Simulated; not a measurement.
# Thickness series of a Hf/GaN/TaC junction, part 2 of 7

Aim: the conductance of Hf/GaN/TaC junctions as the barrier thickens. The lower electrode is Hf hcp(0001), the upper one TaC rock salt(111); the barrier is GaN zinc blende(111) (whole bilayers). In the first transport cell, after relaxation, the nearest pair of electrode and barrier is Hf–N at 2.49 Å, at a slant, at the lower face and C–Ga at 2.46 Å, at a slant, at the upper one. All share a net of side 3.2 Å, which strains the lower electrode by +0.0 %, the upper one by +1.0 % and the barrier by -0.5 %, against typed lattice constants near PBE's. The first steps treat the bulk electrodes alone.

PBE DFT, plane waves, PAW files (the session's first sound run).

So far: Starting point; Layer spacing of the electrode, 2 atoms, electrode Hf hcp(0001); The strained electrode, 6 atoms, electrode TaC rock salt(111).

## (4) Relaxing the interfaces

System of this step: Hf/GaN/TaC. The cell holds 14 atoms: 4 Hf, 3 N, 3 Ga, 2 C and 2 Ta. Cell: a = 3.200 Å, b = 3.200 Å, c = 36.159 Å, α = 90.0°, β = 90.0°, γ = 120.0°. Vacuum lies along c.

Tunnelling depends exponentially on distance, so the interfaces are relaxed first. A short slab in vacuum serves: only the barrier and the layers next to it are taken over, and later cells can add or drop layers in the barrier's middle. The dipole correction removes the field that unlike faces would set up across the vacuum.

The input, input.yaml:

```yaml
crystal:
  lattice:
    - [3.2, 0.0, 0.0]
    - [-1.6, 2.7712812921, 0.0]
    - [0.0, 0.0, 36.1591866963]
  atoms:
    - { symbol: Hf, position: [0.33333333, 0.66666667, 0.2212439142] }
    - { symbol: Hf, position: [0.0, 0.0, 0.2910740247] }
    - { symbol: Hf, position: [0.33333333, 0.66666667, 0.3609041351] }
    - { symbol: Hf, position: [0.0, 0.0, 0.4307342455] }
    - { symbol: "N", position: [0.33333333, 0.66666667, 0.4777222701] }
    - { symbol: Ga, position: [0.66666667, 0.33333333, 0.4959531281] }
    - { symbol: "N", position: [0.66666667, 0.33333333, 0.5506457021] }
    - { symbol: Ga, position: [0.0, 0.0, 0.5688765601] }
    - { symbol: "N", position: [0.0, 0.0, 0.623569134] }
    - { symbol: Ga, position: [0.33333333, 0.66666667, 0.641799992] }
    - { symbol: C, position: [0.66666667, 0.33333333, 0.6722210302] }
    - { symbol: Ta, position: [0.0, 0.0, 0.7077327154] }
    - { symbol: C, position: [0.33333333, 0.66666667, 0.7432444006] }
    - { symbol: Ta, position: [0.66666667, 0.33333333, 0.7787560858] }
kpoints:
  mp_grid: { grid: [8, 8, 1] }
scf:
  occupations: { method: fermi_dirac, width: 0.1 }
  max_iter: 150
hamiltonian:
  xc: pbe
efield:
  axis: 3
  dipole_correction: true
relax:
  f_tol: 0.04
  max_steps: 60
output:
  forces: true
```

The run is started by

```
$ dft run input.yaml --threads 4 --pin off --max-ram 12288MiB --backend cpu --events-out ev --progress --plain --runs-dir out
```

Numbers of over 12 decimals in the logs are rounded to 6 here.

Output:

```text
[...]
Crystal: 14 atoms, lattice volume = 320.663 Å³
Basis set: ecut = 420 eV, 6349 PW (Γ), exchange–correlation on 48×48×486 points (8 copies of the dense FFT grid, shifted against one another)
Bands: 116, of which v1, the nominal top of the filled ones, is band 96 counted from 1 (95 counted from 0)
Symmetry: 6 space group operations
[...]
k-points: 10 of 64 (time reversal used)
[...]
SCF iter   1: F=—  HF=-95751.574995 eV  |F-HF|=—  |Δ(HF+E_count)|=         —  Δρ=1.48e-2  dr2=8.12e1  ethr=1.77e-3  p=-0.057 e·Å  D=-3.23e-2 V/Å  ΔV_dip=1.17 eV  dr2_dipole=7.45e1  V_vac-E_F(+/−)=5.53/4.37 eV  ⟨swp⟩=7.2  Hψ=4727  notcnv=0  defer=20
efield: sawtooth ramp at fractional position 0.9500 (placed from the atoms, in the widest stretch of the axis that holds none; the zero of the levels goes with the place), width 0.1000; the density the first Hamiltonian is built on has a dipole p = -0.057 e·Å; the dipole correction subtracts the counter field D = -3.23e-2 V/Å, which shifts the + side's vacuum level by +1.17 eV against the − side's; the planar-averaged density in the ramp window peaks in size at 1.3e-4 e/Å³
[...]
SCF iter   2: F=—  HF=-95751.223514 eV  |F-HF|=—  |Δ(HF+E_count)|=   3.51e-1  Δρ=3.81e-3  dr2=2.18e-1  ethr=1.77e-3  p=-0.026 e·Å  D=-1.47e-2 V/Å  ΔV_dip=0.53 eV  dr2_dipole=1.45e-1  V_vac-E_F(+/−)=4.87/4.34 eV  ⟨swp⟩=2.5  Hψ=1476  notcnv=0  defer=27
[...]
SCF iter   9: F=-95751.215510 eV  HF=-95751.215514 eV  |F-HF|=4.73e-6  |Δ(HF+E_count)|=   2.26e-6  Δρ=3.13e-5  dr2=7.10e-6  ethr=2.08e-8  p=-0.023 e·Å  D=-1.28e-2 V/Å  ΔV_dip=0.46 eV  dr2_dipole=5.76e-8  V_vac-E_F(+/−)=4.82/4.36 eV  ⟨swp⟩=5.3  Hψ=4126  notcnv=0
WARN: efield: at this solve's end the planar-averaged density reaches 1.38e-5 e/Å³ inside the ramp window [0.9223, 0.0777] (bound 1e-5 e/Å³); the window's nearer edge stands 5.19 Å from this solve's nearest atom along the axis. Its work functions, free energy, forces, stress, dipole, levels and responses can be off, and this figure does not tell by how much. A short vacuum, a low `basis.ecutwfc` or `basis.ecutrho_ratio` and negative occupations (`scf.occupations.method`) can put density there. See the manual's quickstart, § The vacuum guard
SCF 1 converged in 9 iterations: F = -95751.215510 eV  dr2 = 7.10e-6
[...]
relax step   1: F+E_penalty+E_count = -95751.21550951 eV  Δ(F+E_penalty+E_count) = +0.000e0 eV  max|allowed force component| = 4.507e0 eV/Å  Δτ_max = 0.0000 Å  (9 SCF iters, dr2 threshold 4.00e-5 eV, accepted)
[...]
SCF iter   1: F=—  HF=-95752.596716 eV  |F-HF|=—  |Δ(HF+E_count)|=         —  Δρ=1.20e-2  dr2=7.08e0  ethr=3.10e-3  p=-0.023 e·Å  D=-1.28e-2 V/Å  ΔV_dip=0.46 eV  dr2_dipole=5.53e0  V_vac-E_F(+/−)=4.89/4.43 eV  ⟨swp⟩=4.2  Hψ=2699  notcnv=0  defer=25
efield: sawtooth ramp at fractional position 0.9500 (handed on by an earlier solve), width 0.1000; the density the first Hamiltonian is built on has a dipole p = -0.023 e·Å; the dipole correction subtracts the counter field D = -1.28e-2 V/Å, which shifts the + side's vacuum level by +0.46 eV against the − side's; the planar-averaged density in the ramp window peaks in size at 1.7e-5 e/Å³
[...]
SCF iter   2: F=—  HF=-95752.416446 eV  |F-HF|=—  |Δ(HF+E_count)|=   1.80e-1  Δρ=6.78e-3  dr2=3.69e-1  ethr=3.10e-3  p=-0.022 e·Å  D=-1.23e-2 V/Å  ΔV_dip=0.45 eV  dr2_dipole=7.50e-2  V_vac-E_F(+/−)=4.75/4.31 eV  ⟨swp⟩=2.1  Hψ=1614  notcnv=0  defer=30
[...]
SCF iter   8: F=-95752.375627 eV  HF=-95752.375700 eV  |F-HF|=7.27e-5  |Δ(HF+E_count)|=   1.48e-5  Δρ=8.89e-5  dr2=7.77e-5  ethr=5.21e-8  p=-0.022 e·Å  D=-1.25e-2 V/Å  ΔV_dip=0.45 eV  dr2_dipole=5.20e-6  V_vac-E_F(+/−)=4.79/4.34 eV  ⟨swp⟩=3.8  Hψ=4869  notcnv=0
[...]
SCF 2 converged in 8 iterations: F = -95752.375627 eV  dr2 = 7.77e-5
relax step   2: F+E_penalty+E_count = -95752.37562718 eV  Δ(F+E_penalty+E_count) = -1.160e0 eV  max|allowed force component| = 1.843e0 eV/Å  Δτ_max = 0.1947 Å  (8 SCF iters, dr2 threshold 1.00e-4 eV, accepted)
[...]
SCF iter   8: F=-95752.870948 eV  HF=-95752.870995 eV  |F-HF|=4.71e-5  |Δ(HF+E_count)|=   1.56e-5  Δρ=4.39e-5  dr2=2.60e-5  ethr=5.21e-8  p=-0.026 e·Å  D=-1.45e-2 V/Å  ΔV_dip=0.52 eV  dr2_dipole=2.44e-5  V_vac-E_F(+/−)=4.85/4.33 eV  ⟨swp⟩=3.3  Hψ=4726  notcnv=0
[...]
SCF 3 converged in 8 iterations: F = -95752.870948 eV  dr2 = 2.60e-5
relax step   3: F+E_penalty+E_count = -95752.87094836 eV  Δ(F+E_penalty+E_count) = -4.953e-1 eV  max|allowed force component| = 5.783e-1 eV/Å  Δτ_max = 0.1948 Å  (8 SCF iters, dr2 threshold 1.00e-4 eV, accepted)
[...]
relax step   4: F+E_penalty+E_count = -95753.00039432 eV  Δ(F+E_penalty+E_count) = -1.294e-1 eV  max|allowed force component| = 3.238e-1 eV/Å  Δτ_max = 0.2000 Å  (8 SCF iters, dr2 threshold 3.29e-5 eV, accepted)
[...]
relax step   5: F+E_penalty+E_count = -95753.00488413 eV  Δ(F+E_penalty+E_count) = -4.490e-3 eV  max|allowed force component| = 3.275e-1 eV/Å  Δτ_max = 0.0466 Å  (7 SCF iters, dr2 threshold 1.03e-5 eV, accepted)
[...]
relax step   6: F+E_penalty+E_count = -95753.00882334 eV  Δ(F+E_penalty+E_count) = -3.939e-3 eV  max|allowed force component| = 7.627e-3 eV/Å  Δτ_max = 0.0119 Å  (5 SCF iters, dr2 threshold 3.36e-5 eV, accepted)
[...]
SCF iter   5: F=-95753.008840 eV  HF=-95753.008840 eV  |F-HF|=7.44e-9  |Δ(HF+E_count)|=   1.08e-8  Δρ=8.49e-7  dr2=8.79e-9  ethr=5.21e-11  p=-0.026 e·Å  D=-1.49e-2 V/Å  ΔV_dip=0.54 eV  dr2_dipole=2.22e-9  V_vac-E_F(+/−)=4.87/4.34 eV  ⟨swp⟩=5.1  Hψ=4481  notcnv=0
[...]
SCF 7 converged in 5 iterations: F = -95753.008840 eV  dr2 = 8.79e-9
relax step   7: F+E_penalty+E_count = -95753.00883988 eV  Δ(F+E_penalty+E_count) = -1.654e-5 eV  max|allowed force component| = 7.818e-3 eV/Å  Δτ_max = 0.0000 Å  (5 SCF iters, accepted)
SCF converged after 5 iterations
Free energy (F): -95753.008840 eV
[...]
Internal energy: -95752.721935 eV  (E = F + TS)
E sigma→0 (E₀):  -95752.865387 eV
Entropy (-TS):   -0.286905 eV (-20.493 meV/atom)
Fermi energy:    9.005155 eV
Dipole field:    D = -0.014807 V/Å  (p = -0.026240 e·Å, saw-weighted, corrected)
Work function:   Φ+ = 4.8718 eV   Φ− = 4.3365 eV
Levels:          The Fermi level and band energies are counted from a zero that moves with the ramp; work functions are not
Vacuum region:   at the solve's end the planar-averaged density reaches 2.89e-5 e/Å³ inside the ramp window [0.9223, 0.0777] (bound 1e-5 e/Å³); by the running means of the window's planes the mean density over a ramp is at most 2.18e-5 e/Å³, which is held to the bound (the quickstart, § The vacuum guard, A window that rings)
[...]
--- Forces (eV/Å), atoms counted from 1 ---
  atom   1  Hf     0.00000000     0.00000000    -0.00045248
  atom   2  Hf     0.00000000    -0.00000000     0.00165944
  atom   3  Hf     0.00000000     0.00000000    -0.00175069
  atom   4  Hf     0.00000000    -0.00000000     0.00038028
  atom   5  N      0.00000000    -0.00000000    -0.00463043
  atom   6  Ga     0.00000000     0.00000000     0.00522641
  atom   7  N      0.00000000    -0.00000000     0.00124053
  atom   8  Ga    -0.00000000     0.00000000     0.00781758
  atom   9  N      0.00000000    -0.00000000    -0.00644851
  atom  10  Ga     0.00000000     0.00000000    -0.00598632
  atom  11  C      0.00000000     0.00000000    -0.00234559
  atom  12  Ta     0.00000000     0.00000000    -0.00139999
  atom  13  C     -0.00000000    -0.00000000     0.00679953
  atom  14  Ta    -0.00000000     0.00000000    -0.00011859
  max |Σ_I F_I| component: 8.84e-6 eV/Å
--- Relaxed structure (7 steps of the walk, 7 accepted, 0 SCFs on fresh bases) ---
  F+E_penalty+E_count = -95753.00883988 eV   max|allowed force component| = 7.818e-3 eV/Å
  atoms:
    - { symbol: Hf, position: [0.333333, 0.666667, 0.216098] }
    - { symbol: Hf, position: [4.489955923933888e-17, -8.194503279703235e-17, 0.281924] }
    - { symbol: Hf, position: [0.333333, 0.666667, 0.355323] }
    - { symbol: Hf, position: [4.848095083808797e-17, -8.194503279703235e-17, 0.424056] }
    - { symbol: N, position: [0.333333, 0.666667, 0.470159] }
    - { symbol: Ga, position: [0.666667, 0.333333, 0.493765] }
    - { symbol: N, position: [0.666667, 0.333333, 0.546140] }
    - { symbol: Ga, position: [5.549238167471521e-17, -8.194503279703235e-17, 0.567039] }
    - { symbol: N, position: [5.21505824041834e-17, -8.194503279703235e-17, 0.619424] }
    - { symbol: Ga, position: [0.333333, 0.666667, 0.642036] }
    - { symbol: C, position: [0.666667, 0.333333, 0.686762] }
    - { symbol: Ta, position: [7.242913854875794e-17, -8.194503279703235e-17, 0.717587] }
    - { symbol: C, position: [0.333333, 0.666667, 0.756728] }
    - { symbol: Ta, position: [0.666667, 0.333333, 0.787436] }
```

Run time: 63 s. Hardware: 4 threads of Arm Neoverse V1, shared host; peak memory 1.2 GiB.

Relaxation path:

```tsv
step	energy less that of the first step (eV)	largest force component (eV/Å)
1	0.0000	4.5071
2	-1.1601	1.8428
3	-1.6554	0.5783
4	-1.7849	0.3238
5	-1.7894	0.3275
6	-1.7933	0.0076
7	-1.7933	0.0078
```

Forces are held to the 6 operations that the run works with; a distortion that breaks them can't arise in this run.

The atoms that moved most (Å):

```tsv
atom	dx	dy	dz	length
C11	0.000	0.000	0.526	0.526
C13	0.000	0.000	0.488	0.488
Ta12	0.000	0.000	0.356	0.356
Hf2	0.000	0.000	-0.331	0.331
Ta14	0.000	0.000	0.314	0.314
N5	0.000	0.000	-0.273	0.273
Hf4	0.000	0.000	-0.241	0.241
Hf3	0.000	0.000	-0.202	0.202
```

This step gave:

```yaml
free_energy: -95753.0088 eV
fermi_energy: 9.005 eV
```

The largest force component on a free atom ends at 0.0078 eV/Å. At one or more of this run's solves the program warned of density in the dipole ramp over its bound, where dipole, forces and levels can be off.

[end of part 2 of 7]

[Logs are printed without paths, hosts, clocks, repeated set-up lines and the standing remarks that a program may print on its own settings, such as how far it seeks lower states.]

[Hosts, paths, dates, database ids (printed as entryN), source tags and the programs' standing remarks are cut or masked in the printed files.]
